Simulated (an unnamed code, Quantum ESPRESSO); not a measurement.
# 1T-ZrSeTe, 1 layer: simulated STM images, part 3 of 4

Aim: filled- and empty-state images of 1T-ZrSeTe, 1 layer in the Tersoff-Hamann picture.

Quantum ESPRESSO 7.5; plane-wave DFT, PBE, GBRV ultrasoft pseudopotentials; geometry and cross-check by the unnamed code with PAW datasets.

So far. Step 2 (Geometry from the unnamed code): The relaxation lowers the energy by 50 meV an atom. Step 4 (Potential by pp.x): A straight line through the vacuum has a slope of 3 meV/Å; the tail of the density may enter that fit.

### Step 6. States from -1 to 0 eV

Level of this step: Tersoff-Hamann image from the integrated local DOS; plane-wave DFT, PBE, GBRV ultrasoft pseudopotentials (Quantum ESPRESSO).

plot_num = 10 sums |ψ|² between emin and emax. In the Tersoff-Hamann picture the current is taken as proportional to this sum, best at low bias; filled states show at negative sample bias.

The input, ildos0.in:

```
&inputpp
  prefix = 'nscf'
  outdir = './out'
  filplot = 'ildos0.dat'
  plot_num = 10
  emin = -1.709
  emax = -0.709
/
```

Run with:

```console
$ OMP_NUM_THREADS=1 mpirun -n 4 pp.x -in ildos0.in > ildos0.out
```

The program printed:

```text
[banner, memory and clock lines left out]
Program POST-PROC v.7.5 starts

          URL

     ./out/nscf.save/

     IMPORTANT: XC functional enforced from input :
     Exchange-correlation= PBE
                           (   1   4   3   4   0   0   0)
     Any further DFT definition will be discarded
     Please, verify this is what you really want

     negative rho (up, down):  6.190E-02 0.000E+00

     Calling punch_plot, plot_num =  10
     Writing data to file  ildos0.dat
     Message from routine chdens:
     namelist plot not found or invalid, exiting
```

Numbers from this step:

- corrugation, -1 to 0 eV, current set at 2.5 Å: 0.4787 Å
- decay constant κ of the states from -1 to 0 eV (the density falls as exp(−2κz)): 1.343 Å⁻¹

Window -1 to 0 eV. Table of planar mean of the window's density by height over the top atom:

```csv
height over the top atom (Å),planar mean of the window's density (e/Å³)
1.50,1.5e-4
1.70,7.4e-5
1.90,3.7e-5
2.10,1.9e-5
2.30,1.0e-5
2.50,5.4e-6
2.70,3.0e-6
2.90,1.7e-6
3.10,9.4e-7
3.30,5.4e-7
3.50,3.2e-7
3.70,2.1e-7
3.90,1.4e-7
4.10,8.9e-8
4.30,4.1e-8
4.50,7.8e-9
4.70,-3.0e-9
4.90,5.4e-9
```

Density over a1 and a2. Window -1 to 0 eV about the Fermi level; constant height, 2.5 Å over the top atom.

Ten even steps from '_' (2.19 × 1e-6 e/Å³) to '@' (7.88 × 1e-6 e/Å³), each cell a mean:
```
....::----======**####%%@@%%%%%%%%@@@@%%%%%%@@@@######++======--::......
::::======++++**####%%@@@@%%%%%%@@@@%%%%%%%%@@%%##%%##++++======::::::::
::======****####%%%%%%@@%%%%%%@@@@%%%%@@@@@@%%%%######**++====--::::--::
======++######%%@@@@@@@@%%##%%%%####%%@@@@@@%%%%######++======--::::::--
--++**####%%%%@@@@%%##******++******##%%@@@@%%%%##%%##++==----::--::----
++####%%%%@@@@%%%%%%**==========++##%%%%@@@@%%######**======::::::--====
####%%@@%%@@@@##**++==--..::====++**%%@@@@%%@@%%##**==------::::----==++
%%%%@@%%%%@@%%##++====::..--==++**##%%@@%%%%@@%%##**==--==::::----==++##
%%%%%%%%%%%%%%##++========++**%%%%%%%%%%%%%%%%##**======--::======++##%%
%%%%%%@@@@@@%%##**++++++****%%@@@@@@%%%%%%%%****++====--::--======****%%
%%@@@@%%%%%%%%####%%####%%%%%%%%%%@@@@%%%%**======--::::::--======++##%%
%%%%%%%%%%@@@@%%%%%%@@@@%%%%%%%%%%%%%%##**++==--::..--::::--====++##%%%%
%%%%%%%%%%@@@@@@@@@@@@@@%%%%%%%%%%****++++++--::::::::..::--==++++**##%%
%%@@@@%%##%%%%%%%%%%%%@@@@%%%%##**======----::....::....::--======++##%%
############################**++====--::::::::..__..::..::--======****##
++**################++++==========--::::::::::....::::::::--====--====++
====++++**++++++======------==----::::::::::::::::..::::::--====----====
================--------::::--------------==--------------::::::--------
----====----------::::::::--============++++==============::..::::------
::::::::::::::::--::--------==++++==++****++==++++====------::::--::--::
..__::::::----------======****##****%%##%%##**####++==--====----::::--::
__..::::..--==----==++++##%%%%%%%%%%%%%%%%%%%%%%%%**++==----==--::::::..
```
Columns: a1 from 0 to 0.972; rows upwards: a2 from 0 to 0.972.

Tip height over the top atom over a1 and a2. Window -1 to 0 eV about the Fermi level; constant current, set by the mean density at 2.5 Å.

Values in Å, 12 rows by 16 columns, each cell a mean:
```
2.29 2.35 2.43 2.51 2.58 2.59 2.60 2.60 2.61 2.60 2.59 2.55 2.48 2.39 2.33 2.27
2.37 2.47 2.53 2.59 2.58 2.57 2.57 2.57 2.57 2.57 2.60 2.55 2.49 2.39 2.33 2.32
2.48 2.56 2.60 2.57 2.55 2.51 2.49 2.53 2.56 2.57 2.60 2.56 2.47 2.40 2.35 2.41
2.55 2.59 2.57 2.55 2.47 2.41 2.42 2.52 2.56 2.58 2.59 2.51 2.44 2.42 2.42 2.47
2.59 2.60 2.57 2.52 2.43 2.43 2.50 2.56 2.59 2.59 2.55 2.47 2.39 2.39 2.45 2.53
2.60 2.59 2.57 2.55 2.54 2.54 2.57 2.59 2.60 2.54 2.47 2.39 2.37 2.40 2.48 2.55
2.59 2.60 2.57 2.56 2.57 2.58 2.60 2.58 2.53 2.45 2.38 2.33 2.35 2.40 2.49 2.56
2.58 2.60 2.59 2.60 2.60 2.58 2.55 2.49 2.42 2.35 2.27 2.25 2.35 2.40 2.48 2.54
2.52 2.53 2.53 2.53 2.51 2.47 2.43 2.39 2.35 2.31 2.28 2.30 2.35 2.39 2.44 2.48
2.42 2.44 2.43 2.43 2.43 2.41 2.39 2.38 2.39 2.37 2.38 2.38 2.38 2.40 2.41 2.43
2.34 2.33 2.33 2.34 2.40 2.42 2.45 2.47 2.49 2.48 2.48 2.45 2.42 2.40 2.35 2.33
2.23 2.29 2.33 2.40 2.47 2.51 2.56 2.56 2.58 2.57 2.55 2.50 2.46 2.39 2.33 2.27
```
Columns: a1 from 0 to 0.972; rows upwards: a2 from 0 to 0.972.

Density of the states in the window in the ca plane at fractional y = 0.333, with atoms of Te within 0.2 Å of it.

Ten steps, logarithmic in the rise over the least value, from '0' (0.00 × 1e-2 Å⁻³) to '9' (3.17 × 1e-2 Å⁻³), each cell a mean:
```
00000000001368999986545554321000000000000000
00000000001367888876433333210000000000000000
00000000001356798654222211000000000000000000
00000000001345798543221111000000000000000000
00000000001367888875433332210000000000000000
00000000001368999986545554321000000000000000
00000000001246788877555665431000000000000000
00000000000124566777644666531000000000000000
00000000000123566777634666531000000000000000
00000000001246788877555666431000000000000000
```
Columns run along c (16.0 Å, from fractional 0.14 to 0.95 of the cell), rows up along a (3.9 Å). Atoms in or near the plane, at fractional coordinates: Te at (0.41, 0.67).

Shared out to the nearest atoms, the density of the states in the window (by size) has 53 % on Te; its largest share on one atom is 53 % (Te1), and it takes 2 of the 3 atoms to pass 80 %.

### Step 7. States from 0 to 1 eV

The input, ildos1.in:

```
&inputpp
  prefix = 'nscf'
  outdir = './out'
  filplot = 'ildos1.dat'
  plot_num = 10
  emin = -0.709
  emax = 0.291
/
```

Run with:

```console
$ OMP_NUM_THREADS=1 mpirun -n 4 pp.x -in ildos1.in > ildos1.out
```

Read from the output:

* corrugation, 0 to 1 eV, current set at 2.5 Å: 0.8557 Å
* corrugation, 0 to 1 eV, current set at 3.5 Å: 0.7478 Å
* decay constant κ of the states from 0 to 1 eV (the density falls as exp(−2κz)): 1.209 Å⁻¹

Window 0 to 1 eV. Table of planar mean of the window's density by height over the top atom:

```csv
height over the top atom (Å),planar mean of the window's density (e/Å³)
1.50,0.00251
1.70,0.00154
1.90,9.4e-4
2.10,5.7e-4
2.30,3.5e-4
2.50,2.1e-4
2.70,1.3e-4
2.90,8.1e-5
3.10,5.0e-5
3.30,3.1e-5
3.50,1.9e-5
3.70,1.2e-5
3.90,7.3e-6
4.10,4.6e-6
4.30,2.8e-6
4.50,1.7e-6
4.70,1.1e-6
4.90,6.6e-7
```

Density over a1 and a2. Window 0 to 1 eV about the Fermi level; constant height, 2.5 Å over the top atom.

Values in units of 1e-4 e/Å³, 12 rows by 16 columns, each cell a mean:
```
0.7 0.9 1.2 1.6 2.1 2.6 3.0 3.2 3.1 2.8 2.4 1.8 1.3 1.0 0.8 0.7
1.0 1.3 1.8 2.5 3.3 3.9 4.3 4.3 4.0 3.4 2.6 1.9 1.4 1.0 0.8 0.8
1.4 2.0 2.8 3.7 4.5 5.1 5.4 5.1 4.4 3.6 2.6 1.9 1.3 1.0 0.9 1.0
1.9 2.7 3.7 4.7 5.5 5.9 5.8 5.2 4.2 3.3 2.4 1.7 1.2 1.0 1.1 1.4
2.5 3.3 4.3 5.2 5.7 5.8 5.3 4.6 3.5 2.6 1.9 1.4 1.2 1.1 1.3 1.8
2.8 3.5 4.3 4.8 5.0 4.8 4.2 3.5 2.7 2.0 1.5 1.2 1.1 1.3 1.5 2.0
2.6 3.2 3.7 3.9 3.9 3.5 3.0 2.4 1.9 1.5 1.2 1.1 1.2 1.3 1.6 2.1
2.2 2.5 2.7 2.7 2.6 2.3 1.9 1.6 1.3 1.2 1.1 1.1 1.2 1.3 1.5 1.8
1.6 1.7 1.8 1.7 1.6 1.4 1.3 1.2 1.1 1.1 1.1 1.1 1.1 1.2 1.3 1.5
1.1 1.1 1.1 1.1 1.1 1.1 1.1 1.2 1.2 1.3 1.2 1.2 1.1 1.1 1.1 1.1
0.8 0.8 0.8 0.9 1.0 1.1 1.3 1.5 1.6 1.6 1.5 1.4 1.2 1.0 0.9 0.8
0.7 0.7 0.8 1.0 1.3 1.7 2.0 2.2 2.3 2.1 1.9 1.6 1.3 1.0 0.8 0.7
```
Columns: a1 from 0 to 0.972; rows upwards: a2 from 0 to 0.972.

Tip height over the top atom over a1 and a2. Window 0 to 1 eV about the Fermi level; constant current, set by the mean density at 2.5 Å.

Ten even steps from '0' (2.01 Å) to '9' (2.86 Å), each cell a mean:
```
000011234455666777777666554332110000
001123445566777888877766554432110000
012234556777888888888776654432110000
123455677888899999888776654432110001
234566778899999999988876654322100011
345667888999999999988776554321111122
456778899999999999888766543221111233
566788899999999999887765443211112234
667788999999999998877655432111122345
677888999999999888776554322111223455
677888899999888877665443211111233456
677788888888887766554332110111234456
667777788777776655443221100012234455
566667777766665544322110000012233445
555566665555544332211000000011223344
444445444444332221110000000111222333
333333333322211111111111111111112222
222222221111111111122222111111111111
111111111111111222233332222211111011
000000000111223334444443332211100000
000000011123344455555554433221100000
000000112334455666666655544322110000
```
Columns: a1 from 0 to 0.972; rows upwards: a2 from 0 to 0.972.

Density over a1 and a2. Window 0 to 1 eV about the Fermi level; constant height, 3.5 Å over the top atom.

Ten even steps from '_' (0.61 × 1e-5 e/Å³) to '@' (3.78 × 1e-5 e/Å³), each cell a mean:
```
____........::::::----==++====++****++++++========--::::::......::______
__..::....::::::--====++****++****##**++****++====--::::::........______
........::------==++++++++**##****##**++++++**++------::::..........::..
..::..::----====++##**######%%%%%%####******++++------::::::..____..__..
::::::----==++++##########@@@@@@%%########**++++----::::::..............
::--====++****####%%%%%%%%@@@@%%%%%%####******====--::::......::::....::
--====++++++**####%%%%@@@@@@%%%%%%####**++++++====----::........::..::--
====++******##%%%%%%@@@@@@@@@@@@%%##**++**++======----::::::::::::::--==
====++++**##%%@@@@%%%%@@%%@@@@%%####**++++========------::::------====--
==++******##%%%%%%%%%%%%##%%%%##**##**++++----==--::----------::--==--==
==++##****####################******==++++--------::::----::--::----==++
++++++****++**######****++**++++++==++++--------::::----::::------==++++
====++**++************++**++======--==------==--::::::::--------------==
====++++++++++==++++++++++==--====----------==--::--::--==--------====--
==--==------------==----====--==::::--::::::--::::----::::::--::::==--==
----::::------::::--::----------::::::--::::--::::------::::--::--------
--::..::::::::::::::::::::::--::--------::--==--::::------::--::::::::::
::............::..........::::::--::::------==--::::::--::::::::::......
..............__....::....::----::::------------::::----::::..::::..__..
__......................::::--------------------------::....::..........
________..::____......::------====--==++==----==------::......____::..__
________........::::::--====--========++++========----::::::......______
```
Columns: a1 from 0 to 0.972; rows upwards: a2 from 0 to 0.972.

Tip height over the top atom over a1 and a2. Window 0 to 1 eV about the Fermi level; constant current, set by the mean density at 3.5 Å.

Ten even steps from '_' (3.04 Å) to '@' (3.78 Å), each cell a mean:
```
____..::::----====++++**##**##**######****##**##**++======----::::..____
::::::::======++++**##########%%####%%##########**++++======::::::::....
..::--====++++++**####%%%%%%%%%%%%%%%%%%%%####**++++**--====--....::..::
::--====++++##########%%%%%%%%%%%%%%%%%%##%%**##**++++====--::::::::::::
====++++++**##%%%%%%%%%%@@@@@@@@@@%%%%%%##%%****++++++====----::::::----
==++****########%%@@%%%%@@@@@@%%%%%%@@##########**++========------======
++****####%%%%%%%%%%%%@@@@@@@@%%%%%%%%%%%%######**++++++============++++
******##%%%%%%@@@@@@@@@@@@@@@@@@@@%%%%%%##********++==================**
**##**##%%%%%%##@@@@@@@@@@@@@@%%%%%%%%##**%%****++++==============**++**
######%%##%%%%@@@@%%%%%%@@@@%%%%##########******++++++++==++++==++******
%%####%%%%%%%%@@%%@@%%%%@@%%%%%%####%%##****++++++++++====++++++++****##
##****##%%%%%%##%%%%##%%%%####**########**++++++++======++++++++++##**##
####**########%%%%########**####******++++++**==++++====++++++++++******
****######**####**########********++++++++++++==++++====++++++++++******
********++++**++++********++++**++++++++==++++++++++++++==++++++++**++**
==++++++++++++++++++==++++==++==++++++====++++==++++====++++++====++==++
======================++======++==--++====++++==++==++====++++====++++==
------====------==============++++++++++++++**++++++++++==============--
..::--::::::::::------==========++++++++++++++++++++==========------::::
....::::..::::::::--========++++**++++**++++++**++++========--::::::::::
..__......::::::--====++++++++********##********++++++++====--::::::__..
..__..::....::::======++******######%%######******++++====--::....::..__
```
Columns: a1 from 0 to 0.972; rows upwards: a2 from 0 to 0.972.

### Step 8. States from -0.3 to 0 eV

The input, ildos2.in:

```
&inputpp
  prefix = 'nscf'
  outdir = './out'
  filplot = 'ildos2.dat'
  plot_num = 10
  emin = -1.009
  emax = -0.709
/
```

Run with:

```console
$ OMP_NUM_THREADS=1 mpirun -n 4 pp.x -in ildos2.in > ildos2.out
```

Window -0.3 to 0 eV. Planar mean of the window's density against height over the top atom:

```csv
height over the top atom (Å),planar mean of the window's density (e/Å³)
1.50,3.5e-5
1.70,1.6e-5
1.90,7.4e-6
2.10,3.3e-6
2.30,1.5e-6
2.50,6.8e-7
2.70,3.0e-7
2.90,1.3e-7
3.10,5.3e-8
3.30,2.1e-8
3.50,1.0e-8
3.70,8.8e-9
3.90,7.6e-9
4.10,4.0e-9
4.30,-9.2e-10
4.50,-4.1e-9
4.70,-3.5e-9
4.90,-1.2e-10
```

(Part 3 of 4 ends here.)

[Logs are printed without paths, hosts, clocks, repeated set-up lines and the standing remarks that a program may print on its own settings, such as how far it seeks lower states.]

[Hosts, paths, dates, database ids (printed as entryN), source tags and the programs' standing remarks are cut or masked in the printed files.]

[Maps of the electrostatic potential energy from the unnamed code leave out the sawtooth potential of an applied field or a dipole correction, so their vacuum need not be flat; planar profiles and work functions include it.]
